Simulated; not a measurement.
**HfS2 on SnS2: bands of a van der Waals stack**

Aim: the bands of HfS2 on SnS2, sorted by sheet, and how their edges line up.

Method: DFT, PBE, plane-wave PAW, default files, scalar-relativistic, in the first sound run; inputs show where later runs differ.

**1. Set-up**

The cell holds 6 atoms: 4 S, 1 Hf and 1 Sn. Its edges and angles: a = 3.658 Å, b = 3.658 Å, c = 22.931 Å, α = 90.0°, β = 90.0°, γ = 120.0°. It derives from HfS2 and SnS2. How the cell was made: stack; lower: SnS2; upper: HfS2; cells lower: 1; cells upper: 1; strain percent: 0.5. Regions: upper, 3 atoms (2 S and 1 Hf); lower, 3 atoms (2 S and 1 Sn). Vacuum lies along c.

**2. Relaxation**

The cut or typed positions aren't at rest, and spectra shift with geometry, so the relaxation comes first. A dipole correction cancels the field between unlike faces. A dispersion term is on, which sets the spacing of the sheets.

The input, input.yaml:

```yaml
crystal:
  lattice:
    - [3.65775553, 0.0, 0.0]
    - [-1.828877765, 3.1677092098, 0.0]
    - [0.0, 0.0, 22.9308705265]
  atoms:
    - { symbol: S, position: [0.333333333, 0.666666667, 0.694734659] }
    - { symbol: Hf, position: [0.0, 0.0, 0.632399341] }
    - { symbol: S, position: [0.666666667, 0.333333333, 0.570064023] }
    - { symbol: S, position: [0.666666667, 0.333333333, 0.432694619] }
    - { symbol: Sn, position: [0.333333333, 0.666666667, 0.36898757] }
    - { symbol: S, position: [0.0, 0.0, 0.305265341] }
kpoints:
  mp_grid: { grid: [12, 12, 1] }
scf:
  occupations: { method: fermi_dirac, width: 0.02 }
  n_extra_bands: 8
hamiltonian:
  xc: pbe
  pseudopotentials: { kind: paw }
  dispersion: d3bj
output:
  forces: true
  write_potential: true
  volumetric_format: []
efield:
  axis: 3
  dipole_correction: true
relax:
  f_tol: 0.03
  max_steps: 45
```

Command:

```
> dft run input.yaml --threads 8 --pin off --max-ram 14336MiB --backend cpu --events-out ev --progress --plain --runs-dir out
```

Numbers of over 12 decimals in the logs are rounded to 6 here.

The log of the run:

```text
scf.n_extra_bands = 8 over 32 filled bands (N_el = 64.0): the run solves 40 bands
Engine: dft, aarch64-unknown-linux-gnu
Pseudopotentials: kind: paw
Pseudopotential: S, paw, valence charge 6, recommended cutoff 420 eV (normal), S.paw
Pseudopotential: Hf, paw, valence charge 26, recommended cutoff 420 eV (normal), Hf.paw
Pseudopotential: Sn, paw, valence charge 14, recommended cutoff 420 eV (normal), Sn.paw
Functional definition: PBE
  parameter kappa = 0.804
  parameter beta = 0.066725
  exchange = pbe_x(kappa = kappa, mu = beta*pi^2/3)
  correlation = pbe_c(beta = beta)
Crystal: 6 atoms, lattice volume = 265.693 Å³
Basis set: ecut = 420 eV, 5165 PW (Γ), exchange–correlation on 50×50×320 points (8 copies of the dense FFT grid, shifted against one another)
Bands: 40, of which v1, the nominal top of the filled ones, is band 32 counted from 1 (31 counted from 0)
Symmetry: 6 space group operations
Space group: P3m1 (ITA 156), of the structure as read, at distance tolerance 6.4e-5 Å
k-points: 19 of 144 (time reversal used)
Non-local potential: S, projectors of the file, l = 0: 2, l = 1: 2, l = 2: 2
Non-local potential: Hf, projectors of the file, l = 0: 3, l = 1: 2, l = 2: 2, l = 3: 3
Non-local potential: Sn, projectors of the file, l = 0: 2, l = 1: 2, l = 2: 2, l = 3: 2
PAW form: soft (Blöchl's): semilocal exchange-correlation on the pseudo side does not see the compensation charge
PAW one-centre angular grid: S, 110 points (default); XC on 64 Gauss nodes
PAW one-centre angular grid: Hf, 590 points (default); XC on 64 Gauss nodes
PAW one-centre angular grid: Sn, 590 points (default); XC on 64 Gauss nodes
Initial density: superposition of atomic densities (neutral atoms: chi_scale 0, normalization atom), corrected by the library's trained network
Initial wavefunctions: pseudopotential atomic-orbital guess
Functional: x = pbe(κ = 0.804, μ = 0.219515), c = pbe(β = 0.066725)
SCF iter   1: F=—  HF=-25361.160414 eV  |F-HF|=—  |Δ(HF+E_count)|=         —  Δρ=1.22e-3  dr2=1.69e-2  ethr=1.77e-3  p=0.007 e·Å  D=4.79e-3 V/Å  ΔV_dip=-0.11 eV  dr2_dipole=4.89e-3  V_vac-E_F(+/−)=5.71/5.82 eV  ⟨swp⟩=10.5  Hψ=3903  notcnv=0  defer=1
efield: sawtooth ramp at fractional position 0.9500 (placed from the atoms, in the widest stretch of the axis that holds none; the zero of the levels goes with the place), width 0.1000; the density the first Hamiltonian is built on has a dipole p = 0.007 e·Å; the dipole correction subtracts the counter field D = 4.79e-3 V/Å, which shifts the + side's vacuum level by -0.11 eV against the − side's; the planar-averaged density in the ramp window peaks in size at 6.0e-5 e/Å³
preconditioner: auto → Resta (q_TF=auto, 2.152 Å⁻¹)  ε∞=2.5  [insulator: Δε(μ)=1.386 eV  Ē_g=13.720 eV  σ=0.020 eV  W_gap=1.00  n_scr=56 (ndim 8)  ℏωp=17.0 eV  f_vac=0.489  D(μ)=0.00/eV (n_scr^D=0)  ε∞_Penn≈2.5  vacuum switching on, ρ_ref=1.4e-2 e/Å³]
SCF iter   2: F=—  HF=-25361.161073 eV  |F-HF|=—  |Δ(HF+E_count)|=   6.60e-4  Δρ=9.30e-4  dr2=7.52e-3  ethr=2.64e-5  p=-0.017 e·Å  D=-1.17e-2 V/Å  ΔV_dip=0.27 eV  dr2_dipole=1.91e-3  V_vac-E_F(+/−)=5.95/5.68 eV  ⟨swp⟩=3.0  Hψ=1511  notcnv=0  defer=69
SCF iter   3: F=—  HF=-25361.160393 eV  |F-HF|=—  |Δ(HF+E_count)|=   6.80e-4  Δρ=4.56e-4  dr2=1.34e-3  ethr=1.18e-5  p=-0.006 e·Å  D=-4.19e-3 V/Å  ΔV_dip=0.10 eV  dr2_dipole=5.89e-4  V_vac-E_F(+/−)=5.85/5.75 eV  ⟨swp⟩=2.4  Hψ=956  notcnv=0  defer=69
SCF iter   4: F=—  HF=-25361.160536 eV  |F-HF|=—  |Δ(HF+E_count)|=   1.43e-4  Δρ=2.26e-4  dr2=2.20e-4  ethr=2.09e-6  p=-0.011 e·Å  D=-7.33e-3 V/Å  ΔV_dip=0.17 eV  dr2_dipole=6.02e-6  V_vac-E_F(+/−)=5.89/5.73 eV  ⟨swp⟩=2.0  Hψ=856  notcnv=0  defer=69
SCF iter   5: F=—  HF=-25361.160696 eV  |F-HF|=—  |Δ(HF+E_count)|=   1.60e-4  Δρ=9.10e-5  dr2=5.80e-5  ethr=3.44e-7  p=-0.011 e·Å  D=-7.59e-3 V/Å  ΔV_dip=0.17 eV  dr2_dipole=9.57e-6  V_vac-E_F(+/−)=5.91/5.74 eV  ⟨swp⟩=2.1  Hψ=968  notcnv=0  defer=69
SCF iter   6: F=-25361.160707 eV  HF=-25361.160708 eV  |F-HF|=1.36e-6  |Δ(HF+E_count)|=   1.23e-5  Δρ=4.01e-5  dr2=6.11e-6  ethr=3.52e-8  p=-0.012 e·Å  D=-8.09e-3 V/Å  ΔV_dip=0.19 eV  dr2_dipole=8.46e-8  V_vac-E_F(+/−)=5.92/5.73 eV  ⟨swp⟩=12.9  Hψ=7717  notcnv=0
SCF 1 converged in 6 iterations: F = -25361.160707 eV  dr2 = 6.11e-6
  greatest PAW one-centre occupation: 0.999 electrons in one spin orbital (limit 2), on the Hf atom at site 1 (counted from 0), in its partial waves of l = 0
relax step   1: F+E_penalty+E_count = -25361.16070712 eV  Δ(F+E_penalty+E_count) = +0.000e0 eV  max|allowed force component| = 2.902e-1 eV/Å  Δτ_max = 0.0000 Å  (6 SCF iters, dr2 threshold 2.25e-5 eV, accepted)
Initial density: handed on by an earlier stage of this run
Initial wavefunctions: those handed on with the density
iter 1 solved again at ethr=2.63e-4 eV; its pass at ethr=3.10e-3 eV (dr2=1.69e-1 eV) is discarded
SCF iter   1: F=—  HF=-25361.226171 eV  |F-HF|=—  |Δ(HF+E_count)|=         —  Δρ=9.35e-3  dr2=1.73e-1  ethr=2.63e-4  p=-0.012 e·Å  D=-8.09e-3 V/Å  ΔV_dip=0.19 eV  dr2_dipole=2.96e-4  V_vac-E_F(+/−)=5.94/5.76 eV  ⟨swp⟩=2.0  Hψ=3525  notcnv=0  defer=31
efield: sawtooth ramp at fractional position 0.9500 (handed on by an earlier solve), width 0.1000; the density the first Hamiltonian is built on has a dipole p = -0.012 e·Å; the dipole correction subtracts the counter field D = -8.09e-3 V/Å, which shifts the + side's vacuum level by +0.19 eV against the − side's; the planar-averaged density in the ramp window peaks in size at 9.1e-7 e/Å³
preconditioner: auto → Resta (q_TF=auto, 2.152 Å⁻¹)  ε∞=2.6  [insulator: Δε(μ)=1.074 eV  Ē_g=13.687 eV  σ=0.020 eV  W_gap=1.00  n_scr=56 (ndim 8)  ℏωp=17.0 eV  f_vac=0.485  D(μ)=0.00/eV (n_scr^D=0)  ε∞_Penn≈2.6  vacuum switching on, ρ_ref=1.4e-2 e/Å³]
SCF iter   2: F=—  HF=-25361.207278 eV  |F-HF|=—  |Δ(HF+E_count)|=   1.89e-2  Δρ=4.47e-3  dr2=6.59e-2  ethr=2.63e-4  p=-0.017 e·Å  D=-1.17e-2 V/Å  ΔV_dip=0.27 eV  dr2_dipole=7.73e-4  V_vac-E_F(+/−)=6.12/5.85 eV  ⟨swp⟩=2.7  Hψ=955  notcnv=0  defer=31
SCF iter   3: F=—  HF=-25361.205731 eV  |F-HF|=—  |Δ(HF+E_count)|=   1.55e-3  Δρ=3.03e-3  dr2=5.22e-2  ethr=1.03e-4  p=-0.005 e·Å  D=-3.68e-3 V/Å  ΔV_dip=0.08 eV  dr2_dipole=3.55e-4  V_vac-E_F(+/−)=5.84/5.75 eV  ⟨swp⟩=3.0  Hψ=1004  notcnv=0  defer=53
SCF iter   4: F=—  HF=-25361.200992 eV  |F-HF|=—  |Δ(HF+E_count)|=   4.74e-3  Δρ=3.93e-4  dr2=5.21e-4  ethr=8.16e-5  p=-0.006 e·Å  D=-4.25e-3 V/Å  ΔV_dip=0.10 eV  dr2_dipole=6.99e-5  V_vac-E_F(+/−)=5.91/5.81 eV  ⟨swp⟩=2.7  Hψ=969  notcnv=0  defer=61
[...]
efield: sawtooth ramp at fractional position 0.9500 (handed on by an earlier solve), width 0.1000; the density the first Hamiltonian is built on has a dipole p = -0.008 e·Å; the dipole correction subtracts the counter field D = -5.14e-3 V/Å, which shifts the + side's vacuum level by +0.12 eV against the − side's; the planar-averaged density in the ramp window peaks in size at 8.8e-7 e/Å³
preconditioner: auto → Resta (q_TF=auto, 2.152 Å⁻¹)  ε∞=2.5  [insulator: Δε(μ)=1.133 eV  Ē_g=13.703 eV  σ=0.020 eV  W_gap=1.00  n_scr=56 (ndim 8)  ℏωp=17.0 eV  f_vac=0.483  D(μ)=0.00/eV (n_scr^D=0)  ε∞_Penn≈2.5  vacuum switching on, ρ_ref=1.4e-2 e/Å³]
SCF iter   2: F=—  HF=-25361.206231 eV  |F-HF|=—  |Δ(HF+E_count)|=   2.24e-3  Δρ=1.54e-3  dr2=5.54e-3  ethr=2.76e-5  p=-0.009 e·Å  D=-6.05e-3 V/Å  ΔV_dip=0.14 eV  dr2_dipole=6.11e-5  V_vac-E_F(+/−)=5.93/5.79 eV  ⟨swp⟩=2.1  Hψ=1113  notcnv=0  defer=69
SCF iter   3: F=—  HF=-25361.206078 eV  |F-HF|=—  |Δ(HF+E_count)|=   1.53e-4  Δρ=8.82e-4  dr2=3.85e-3  ethr=8.65e-6  p=-0.005 e·Å  D=-3.51e-3 V/Å  ΔV_dip=0.08 eV  dr2_dipole=6.82e-5  V_vac-E_F(+/−)=5.85/5.77 eV  ⟨swp⟩=2.2  Hψ=973  notcnv=0  defer=69
SCF iter   4: F=—  HF=-25361.205788 eV  |F-HF|=—  |Δ(HF+E_count)|=   2.91e-4  Δρ=1.54e-4  dr2=2.14e-4  ethr=6.02e-6  p=-0.007 e·Å  D=-4.45e-3 V/Å  ΔV_dip=0.10 eV  dr2_dipole=2.83e-7  V_vac-E_F(+/−)=5.88/5.78 eV  ⟨swp⟩=2.0  Hψ=924  notcnv=0  defer=69
SCF iter   5: F=—  HF=-25361.205765 eV  |F-HF|=—  |Δ(HF+E_count)|=   2.29e-5  Δρ=6.61e-5  dr2=1.61e-5  ethr=3.35e-7  p=-0.007 e·Å  D=-4.45e-3 V/Å  ΔV_dip=0.10 eV  dr2_dipole=1.25e-6  V_vac-E_F(+/−)=5.88/5.77 eV  ⟨swp⟩=2.0  Hψ=988  notcnv=0  defer=69
SCF iter   6: F=—  HF=-25361.205765 eV  |F-HF|=—  |Δ(HF+E_count)|=   6.75e-7  Δρ=3.09e-5  dr2=3.21e-6  ethr=2.51e-8  p=-0.006 e·Å  D=-4.15e-3 V/Å  ΔV_dip=0.10 eV  dr2_dipole=1.09e-6  V_vac-E_F(+/−)=5.87/5.78 eV  ⟨swp⟩=2.1  Hψ=1112  notcnv=0  defer=69
SCF iter   7: F=-25361.205764 eV  HF=-25361.205766 eV  |F-HF|=1.30e-6  |Δ(HF+E_count)|=   3.44e-7  Δρ=1.48e-5  dr2=1.29e-6  ethr=2.37e-9  p=-0.006 e·Å  D=-4.36e-3 V/Å  ΔV_dip=0.10 eV  dr2_dipole=4.94e-7  V_vac-E_F(+/−)=5.88/5.78 eV  ⟨swp⟩=11.7  Hψ=6509  notcnv=0
SCF 3 converged in 7 iterations: F = -25361.205764 eV  dr2 = 1.29e-6
  Residual-converged pass: ⟨swp⟩=1.0  Hψ=836  notcnv=0  max |occ|·‖R‖ = 6.9e-9 eV (tolerance 1.0e-8 eV)  dr2=1.29e-6  dr2_onsite=2.49e-8  max |Δocc| = 1.1e-22
relax step   3: F+E_penalty+E_count = -25361.20576434 eV  Δ(F+E_penalty+E_count) = -4.802e-3 eV  max|allowed force component| = 4.135e-2 eV/Å  Δτ_max = 0.0620 Å  (7 SCF iters, dr2 threshold 1.51e-6 eV, accepted)
SCF iter   1: F=—  HF=-25361.205871 eV  |F-HF|=—  |Δ(HF+E_count)|=         —  Δρ=1.14e-4  dr2=4.84e-5  ethr=4.21e-7  p=-0.006 e·Å  D=-4.36e-3 V/Å  ΔV_dip=0.10 eV  dr2_dipole=2.16e-6  V_vac-E_F(+/−)=5.88/5.78 eV  ⟨swp⟩=2.7  Hψ=1874  notcnv=0  defer=69
efield: sawtooth ramp at fractional position 0.9500 (handed on by an earlier solve), width 0.1000; the density the first Hamiltonian is built on has a dipole p = -0.006 e·Å; the dipole correction subtracts the counter field D = -4.36e-3 V/Å, which shifts the + side's vacuum level by +0.10 eV against the − side's; the planar-averaged density in the ramp window peaks in size at 8.9e-7 e/Å³
preconditioner: auto → Resta (q_TF=auto, 2.152 Å⁻¹)  ε∞=2.5  [insulator: Δε(μ)=1.148 eV  Ē_g=13.699 eV  σ=0.020 eV  W_gap=1.00  n_scr=56 (ndim 8)  ℏωp=17.0 eV  f_vac=0.482  D(μ)=0.00/eV (n_scr^D=0)  ε∞_Penn≈2.5  vacuum switching on, ρ_ref=1.4e-2 e/Å³]
SCF iter   2: F=—  HF=-25361.205854 eV  |F-HF|=—  |Δ(HF+E_count)|=   1.73e-5  Δρ=5.42e-5  dr2=1.79e-5  ethr=7.56e-8  p=-0.006 e·Å  D=-4.01e-3 V/Å  ΔV_dip=0.09 eV  dr2_dipole=1.98e-6  V_vac-E_F(+/−)=5.87/5.78 eV  ⟨swp⟩=2.0  Hψ=1071  notcnv=0  defer=69
SCF iter   3: F=—  HF=-25361.205852 eV  |F-HF|=—  |Δ(HF+E_count)|=   2.18e-6  Δρ=3.84e-5  dr2=4.76e-6  ethr=2.80e-8  p=-0.006 e·Å  D=-4.27e-3 V/Å  ΔV_dip=0.10 eV  dr2_dipole=3.83e-7  V_vac-E_F(+/−)=5.87/5.78 eV  ⟨swp⟩=2.0  Hψ=864  notcnv=0  defer=69
SCF iter   4: F=—  HF=-25361.205851 eV  |F-HF|=—  |Δ(HF+E_count)|=   4.77e-7  Δρ=1.84e-5  dr2=1.09e-6  ethr=7.45e-9  p=-0.006 e·Å  D=-4.20e-3 V/Å  ΔV_dip=0.10 eV  dr2_dipole=1.14e-10  V_vac-E_F(+/−)=5.87/5.78 eV  ⟨swp⟩=2.0  Hψ=838  notcnv=0  defer=69
SCF iter   5: F=-25361.205851 eV  HF=-25361.205851 eV  |F-HF|=1.91e-8  |Δ(HF+E_count)|=   1.79e-7  Δρ=4.53e-6  dr2=4.97e-8  ethr=1.56e-10  p=-0.006 e·Å  D=-4.22e-3 V/Å  ΔV_dip=0.10 eV  dr2_dipole=4.57e-9  V_vac-E_F(+/−)=5.87/5.78 eV  ⟨swp⟩=9.7  Hψ=6098  notcnv=0
SCF 4 converged in 5 iterations: F = -25361.205851 eV  dr2 = 4.97e-8
relax step   4: F+E_penalty+E_count = -25361.20585103 eV  Δ(F+E_penalty+E_count) = -8.669e-5 eV  max|allowed force component| = 1.994e-2 eV/Å  Δτ_max = 0.0032 Å  (5 SCF iters, accepted)
NSCF: frozen V_eff on 19 k-points
the band table was solved once a step of the walk had ended and its energy, with any forces and stress, was formed, with the checks that follow a solve (4298 applications of the Hamiltonian). They found nothing against the state; the energy, forces and stress were not computed again (output.eigenvalues in the input reference)
SCF converged after 5 iterations
Free energy (F): -25361.205851 eV
Harris-Foulkes:  -25361.205851 eV  (|F-HF|=1.91e-8)
Internal energy: -25361.205851 eV  (E = F + TS)
E sigma→0 (E₀):  -25361.205851 eV
Fermi energy:    1.402158 eV
Dipole field:    D = -0.004137 V/Å  (p = -0.006075 e·Å, saw-weighted, corrected)
Work function:   Φ+ = 5.8725 eV   Φ− = 5.7776 eV
Levels:          The Fermi level and band energies are counted from a zero that moves with the ramp; work functions are not
--- Per-component energies (eV) ---
  E_band       = -788.068729
  E_kinetic    = 1033.643387
  E_local      = -41816.508277  (includes V_loc(G=0)·N_el)
  E_nonlocal   = -1159.983836
  E_hartree    = 20411.402769
  E_xc         = -1068.230703
  E_vxc        = -708.720228  (∫ρ·V_xc dr)
  E_paw        = -13470.519088  (= ΣΔE_a)
  E_vpaw       = 1040.519703  (= ΣTr[D̂ρ^β])
  E_aug_tail   = 0.000005  (compensation charges beyond the density's cutoff)
  E_efield     = 0.000013  (sawtooth field / dipole correction)
  E_vefield    = 0.163967  (∫n·V_field dr)
  E_ewald      = 10710.550128
  E_disp       = -1.560248  (pairwise vdW)
  E_smearing   = -0.000000  (= −TS)
  E_closure    = 0.000000  (closes the sum)
  Σ components = -25361.205851   (vs F -25361.205851, Δ=0.00e0)
--- Forces (eV/Å), atoms counted from 1 ---
  atom   1  S     -0.00000000     0.00000000     0.00361108
  atom   2  Hf     0.00000000    -0.00000000     0.01473952
  atom   3  S      0.00000000    -0.00000000    -0.01994202
  atom   4  S      0.00000000    -0.00000000     0.00911146
  atom   5  Sn     0.00000000    -0.00000000    -0.00786572
  atom   6  S     -0.00000000     0.00000000     0.00035261
  max |Σ_I F_I| component: 6.93e-6 eV/Å
--- Band table (eV; the first three rows and the last of 19) ---
  k-point 0: bands = [... 28 lower, 0.3256, 0.3256, 0.8311, 0.8311, 2.8992, 2.9173, 2.9173, 3.7447, ... 4 higher]
  k-point 1: bands = [... 28 lower, 0.3122, 0.3715, 0.3914, 0.6372, 2.9464, 3.1637, 3.1857, 3.9081, ... 4 higher]
  k-point 2: bands = [... 28 lower, -0.3923, 0.2564, 0.4117, 0.5294, 2.8116, 3.3884, 3.6746, 4.2419, ... 4 higher]
  k-point 18: bands = [... 28 lower, -0.9369, -0.8923, -0.2500, -0.1235, 3.0577, 3.6022, 4.4910, 4.4956, ... 4 higher]
--- Relaxed structure (4 steps of the walk, 4 accepted, 0 SCFs on fresh bases) ---
  F+E_penalty+E_count = -25361.20585103 eV   max|allowed force component| = 1.994e-2 eV/Å
  atoms:
    - { symbol: S, position: [0.333333, 0.666667, 0.703701] }
    - { symbol: Hf, position: [0, 0, 0.641032] }
    - { symbol: S, position: [0.666667, 0.333333, 0.578569] }
    - { symbol: S, position: [0.666667, 0.333333, 0.425056] }
    - { symbol: Sn, position: [0.333333, 0.666667, 0.360308] }
    - { symbol: S, position: [0, 0, 0.295480] }
```

The job ended after 16 s (8 threads of Arm Neoverse N1, shared host; peak memory 0.89 GiB).

Step by step:

```tsv
step	energy less that of the first step (eV)	largest force component (eV/Å)
1	0.0000	0.2902
2	-0.0403	0.1556
3	-0.0451	0.0414
4	-0.0451	0.0199
```

The run keeps the 6 symmetry operations that it works with, so distortions that break them were not tested.

The atoms that moved most (Å):

```tsv
atom	dx	dy	dz	length
S6	0.000	0.000	-0.224	0.224
S1	0.000	0.000	0.206	0.206
Sn5	0.000	0.000	-0.199	0.199
Hf2	0.000	0.000	0.198	0.198
S3	0.000	0.000	0.195	0.195
S4	0.000	0.000	-0.175	0.175
```

The relaxed structure:

```xyz
6
Lattice="3.6578 0.0000 0.0000 -1.8289 3.1677 0.0000 0.0000 0.0000 22.9309" Properties=species:S:1:pos:R:3
S     0.0000    2.1118   16.1365
Hf    0.0000    0.0000   14.6994
S     1.8289    1.0559   13.2671
S     1.8289    1.0559    9.7469
Sn    0.0000    2.1118    8.2622
S     0.0000    0.0000    6.7756
```

This step gave:

```
free energy                                                         : -25361.2059 eV
Fermi energy                                                        : 1.402 eV
symmetry operations                                                 : 6
gap on the k-mesh                                                   : 1.150 eV
ionisation potential, upper face                                    : 6.444 eV
upper vacuum level less the lowest empty level (Kohn–Sham affinity) : 5.294 eV
ionisation potential, lower face                                    : 6.348 eV
```

The relaxation ends 7.5 meV an atom lower, with a largest force component of 0.020 eV/Å.

(Part 1 of 3 ends here.)

[Logs are printed without paths, hosts, clocks, repeated set-up lines and the standing remarks that a program may print on its own settings, such as how far it seeks lower states.]

[Hosts, paths, dates, database ids (printed as entryN), source tags and the programs' standing remarks are cut or masked in the printed files.]

[Maps of the electrostatic potential energy from the program leave out the sawtooth potential of an applied field or a dipole correction, so their vacuum need not be flat; work functions include it.]
